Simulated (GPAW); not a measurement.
Consider GaN (wurtzite (GaN)1-x(AlN)x, x = 0, P6_3mc).

```xyz
16
Lattice="6.3780 0.0000 0.0000 0.0000 5.5235 0.0000 0.0000 0.0000 5.1850" Properties=species:S:1:pos:R:3 pbc="T T T"
Ga    0.0000    5.5235    0.0024
N     0.0000    1.8410    0.6391
Ga    0.0000    1.8412    2.5948
N     0.0000    0.0002    3.2337
Ga    1.5945    2.7618    0.0023
N     1.5947    4.6027    0.6391
Ga    1.5945    4.6029    2.5947
N     1.5947    2.7620    3.2337
Ga    3.1890    0.0001    0.0023
N     3.1890    1.8410    0.6391
Ga    3.1890    1.8411    2.5947
N     3.1890    0.0002    3.2337
Ga    4.7835    2.7618    0.0023
N     4.7833    4.6027    0.6391
Ga    4.7835    4.6029    2.5947
N     4.7833    2.7620    3.2337
```

Absorber: atom 2, with 4 Ga at 1.95 Å (tetrahedral). Method: GPAW, revPBE, excited-electron core hole (neutral cell), 16-atom cell with 5.2 Å between holes, 4×4×5 k points, dipole transitions, Gaussian full width 0.9 eV up to 4 eV, rising linearly to 3.5 eV at 25 eV.

Q: Predict the near-edge structure at the N K edge.

Main maxima up to 24 eV above the zero (height): 5.4 eV (3.19), 11.0 eV (0.85) and 22.1 eV (1.04). A K edge sees empty p states on the absorber. The total-energy difference is 406.92 eV. One term is added: -7.82 eV, since the hole is spin-paired here and a spin-polarised one costs that much less in the free atom (computed apart). The photon energy is then 399.10 eV. The functional leaves an error of a few eV in such absolute values.

The N K spectrum (energy from the bottom of the conduction band, which holds the excited electron; intensity scaled to a mean of 1 over the first 20 eV; polarised curves are means over the symmetry-equivalent atoms):

| E (eV) | isotropic | ε ⊥ c | ε ∥ c |
| --- | --- | --- | --- |
| -2.0 | 0.00 | 0.00 | 0.00 |
| -1.0 | 0.00 | 0.00 | 0.00 |
| 0.0 | 0.00 | 0.00 | 0.00 |
| 1.0 | 0.08 | 0.09 | 0.06 |
| 2.0 | 0.33 | 0.36 | 0.27 |
| 3.0 | 1.66 | 1.56 | 1.87 |
| 4.0 | 2.33 | 2.18 | 2.63 |
| 5.0 | 2.86 | 3.09 | 2.41 |
| 6.0 | 2.69 | 2.91 | 2.24 |
| 7.0 | 1.50 | 1.36 | 1.78 |
| 8.0 | 1.35 | 1.07 | 1.91 |
| 9.0 | 0.84 | 0.81 | 0.92 |
| 10.0 | 0.78 | 0.93 | 0.48 |
| 11.0 | 0.85 | 1.06 | 0.43 |
| 12.0 | 0.74 | 0.84 | 0.55 |
| 13.0 | 0.52 | 0.47 | 0.63 |
| 14.0 | 0.37 | 0.28 | 0.55 |
| 15.0 | 0.35 | 0.29 | 0.47 |
| 16.0 | 0.44 | 0.40 | 0.51 |
| 17.0 | 0.51 | 0.47 | 0.60 |
| 18.0 | 0.60 | 0.54 | 0.71 |
| 19.0 | 0.73 | 0.71 | 0.78 |
| 20.0 | 0.84 | 0.88 | 0.78 |
| 21.0 | 0.96 | 1.02 | 0.83 |
| 22.0 | 1.04 | 1.09 | 0.94 |
| 23.0 | 0.98 | 0.98 | 0.97 |
| 24.0 | 0.82 | 0.78 | 0.90 |
| 25.0 | 0.71 | 0.66 | 0.81 |

The holes are only 5.2 Å apart, so the shape is probably not converged with cell size; no larger cell was run here. The mesh is coarse (0.28 Å⁻¹ between points), so small maxima may be mesh ripples. Lifetime broadening is put in by hand, and intensities beyond about 20 eV depend on it and on the partial waves.

Measured cost of the runs behind these results (GPAW, revPBE, GaN, 16 atoms, cutoff 500 eV), all on 4 MPI ranks of Arm Neoverse V2, shared host:

| run | k-mesh | spectrum's k-mesh | empty bands | core hole | wall time |
| --- | --- | --- | --- | --- | --- |
| SCF | 4×5×5 | – | – | – | 51 s |
| core-level spectrum | 3×3×3 | 4×4×5 | 95 | XCH | 93 s |

[Banner, clock and machine lines of the logs are left out without a mark of their own.]

[Logs are printed without paths, hosts, clocks, repeated set-up lines and the standing remarks that a program may print on its own settings, such as how far it seeks lower states.]

[Hosts, paths, dates, database ids (printed as entryN), source tags and the programs' standing remarks are cut or masked in the printed files.]

[Lists of maxima count a maximum above −3 eV only where it reaches 4 % of the highest in the window and stands out from its surroundings by 2 % of it (1.5 % where it reaches 55 %); shoulders and weaker maxima are passed over, and of the rest the first, up to two pre-edge ones and the few strongest are named.]
